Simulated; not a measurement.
# Which site? a vacancy of S in twisted Janus MoSSe bilayer, 27.80° (234 atoms): runs compared

Aim: make a vacancy of S at several sites of twisted Janus MoSSe bilayer, 27.80° (234 atoms), relax each, and compare their energies.

Computed with an electronic-structure code: Kohn-Sham DFT, PBE+D4, PAW (set soft_2, large core), plane waves.

### Step 1. The cell as built

The cell holds 234 atoms: 78 Mo, 78 S and 78 Se. Its edges and angles: a = 20.109 Å, b = 20.109 Å, c = 21.660 Å, α = 90.0°, β = 90.0°, γ = 120.0°. It derives from MoSeS (Janus MoSSe). Janus MoSSe (a = 3.22 Å) under Janus MoSSe (a = 3.22 Å), bilayer, commensurate cell of 39 unit cells a layer, twist 27.80 deg; facing planes 3.2 Å apart; 12 Å of vacuum; layers as built, displaced by a Gaussian of 0.01 Å. Regions: layer 1, 117 atoms (39 Mo, 39 S and 39 Se); layer 2, 117 atoms (39 Mo, 39 S and 39 Se). Vacuum lies along c.

### Step 2. The reference run

The reference is a single point at the end of the relaxation.

Every defect cell starts from the geometry of this run and is relaxed in the fixed cell.

Its input, with most atom lines left out:

```yaml
crystal:
  lattice:
    - [20.1089, 0.0, 0.0]
    - [-10.05445, 17.41482, 0.0]
    - [0.0, 0.0, 21.66]
  atoms:
    - { symbol: Mo, position: [0.10249, 0.69247, 0.35254] }
    - { symbol: S, position: [0.12769, 0.61519, 0.42288] }
    - { symbol: Se, position: [0.12802, 0.61541, 0.27366] }
    - { symbol: Mo, position: [0.15386, 0.8719, 0.35258] }
    - { symbol: S, position: [0.17992, 0.79512, 0.42311] }
    - { symbol: Se, position: [0.17953, 0.79499, 0.27365] }
    - { symbol: Mo, position: [0.20505, 0.05154, 0.35243] }
    [... atom lines 8 to 234 left out ...]
kpoints:
  mp_grid: { grid: [3, 3, 1] }
hamiltonian:
  xc: pbe
  dispersion: d4
  pseudopotentials: { kind: paw, core: large }
scf:
  occupations: { method: fixed }
output:
  forces: true
  populations: true
  dos:
    method: { smearing: { sigma: 0.15 } }
    de: 0.1
    projected: { site_lists: { Mo: [Mo], S: [S], Se: [Se] } }
  eigenvalues: true
  write_density: true
  write_potential: true
  volumetric_format: npy
  elf: true
```

* free energy per atom: -2813.2593 eV/atom
* r.m.s. force component: 0.00756 eV/Å

Filled and empty levels are parted by 1.06 eV (on the run's k-points); a semilocal functional tends to put such gaps too low.

### Step 3. The runs

Each row is one run, on 1 × NVIDIA GB200 with 32 threads of Arm Neoverse V2, shared host. The free energy is the program's total, comparable only between runs with the same functional, potentials and atoms.

| run | atoms | outcome | ionic steps, all passes | free energy (eV) | time | host memory (GiB) |
| --- | --- | --- | --- | --- | --- | --- |
| Single point at the start | 234 | converged | - | -658302.060 | 29 s | 2.7 |
| Relaxation | 234 | converged | 4 | -658302.677 | 68 s | 3.3 |
| Single point at the relaxed geometry | 234 | converged | - | -658302.677 | 43 s | 18 |
| Vacancy of S, site S86 | 233 | converged | 4 | -657397.303 | 4 min | 6.1 |
| Vacancy of S, site S233 | 233 | converged | 4 | -657397.274 | 4 min | 6.6 |
| Vacancy of S, site S29 | 233 | converged | 5 | -657397.220 | 4.7 min | 6.1 |

In some runs the program notes that potentials were chosen by core size, it cut back its plan to fit the GPU's memory, the exchange-correlation potential is rough where the density is thin and starting moments were not kept.

The surroundings of site S86, the cheapest one, after relaxation: 11 atoms, nearest first, with positions taken from that point. Atoms keep their numbers of the cell before the removal, where the removed atom was number 86.

| atom | x | y | z | distance (Å) | bonds |
| --- | --- | --- | --- | --- | --- |
| Mo100 | 1.75 | 0.43 | -1.53 | 2.37 | 5 |
| Mo85 | -1.26 | 1.30 | -1.53 | 2.37 | 5 |
| Mo82 | -0.50 | -1.74 | -1.53 | 2.37 | 5 |
| S104 | 2.26 | 2.18 | 0.04 | 3.13 | 3 |
| S89 | -0.76 | 3.04 | 0.03 | 3.14 | 3 |
| S101 | 3.01 | -0.88 | 0.03 | 3.14 | 3 |
| S71 | -3.02 | 0.86 | 0.03 | 3.14 | 3 |
| S83 | 0.75 | -3.05 | 0.03 | 3.14 | 3 |
| S68 | -2.27 | -2.18 | 0.03 | 3.15 | 3 |
| Se87 | 0.00 | 0.00 | -3.24 | 3.24 | 3 |
| Se132 | -0.09 | -0.07 | 3.25 | 3.25 | 3 |

The column of bonds counts only the pairs Mo-Se within 3.21 Å, Mo-S within 3.03 Å; other neighbours, such as metal atoms beside each other in a compound, aren't counted, and periodic images can show an atom twice.

### Step 4. The sites compared

All these cells hold the same atoms, so their energies can be compared with no chemical potential.

| site | neighbours | mean distance (Å) | atoms within 6 Å | region | distance to the other part (Å; 6 means 6 or more) | energy over the best site (eV) | before relaxation (eV) | gain on relaxing (eV) |
| --- | --- | --- | --- | --- | --- | --- | --- | --- |
| S86 | Mo3 | 2.40 | 41 | layer 1 | 3.4 | 0.00 | 0.00 | 0.15 |
| S233 | Mo3 | 2.41 | 31 | layer 2 | 6.0 | 0.03 | 0.00 | 0.12 |
| S29 | Mo3 | 2.41 | 44 | layer 1 | 3.7 | 0.08 | 0.07 | 0.13 |

Neighbours are those of the relaxed host within 3.03 Å (Mo-S); other pairs aren't counted.

### Step 5. Outcome

The cheapest site is S86 (3 neighbours, Mo3, in the layer 1); the dearest, S29 (3 neighbours, Mo3, in the layer 1), costs 0.083 eV more. Sites with the same first shell differ by up to 0.08 eV, from their geometry, farther neighbours or both. Relaxation gains 0.12 to 0.15 eV and leaves the best site the same.

**Limits.** Defects are neutral and interact with their images. The reference ran with fixed occupations, but 3 of the 3 defect cells with fermi-dirac smearing of 0.025 eV, spin polarised. In the spin-polarised runs the search for a state of lower energy was switched off. Only 3 of the 78 S sites were tried; unless symmetry makes the others alike to these, a cheaper one may exist. The slab bears a dipole and has periodic images along its normal, so a spurious field crosses the vacuum.

The DFT runs together took 15 min of wall time.

[Logs are printed without paths, hosts, clocks, repeated set-up lines and the standing remarks that a program may print on its own settings, such as how far it seeks lower states.]

[Hosts, paths, dates, database ids (printed as entryN), source tags and the programs' standing remarks are cut or masked in the printed files.]
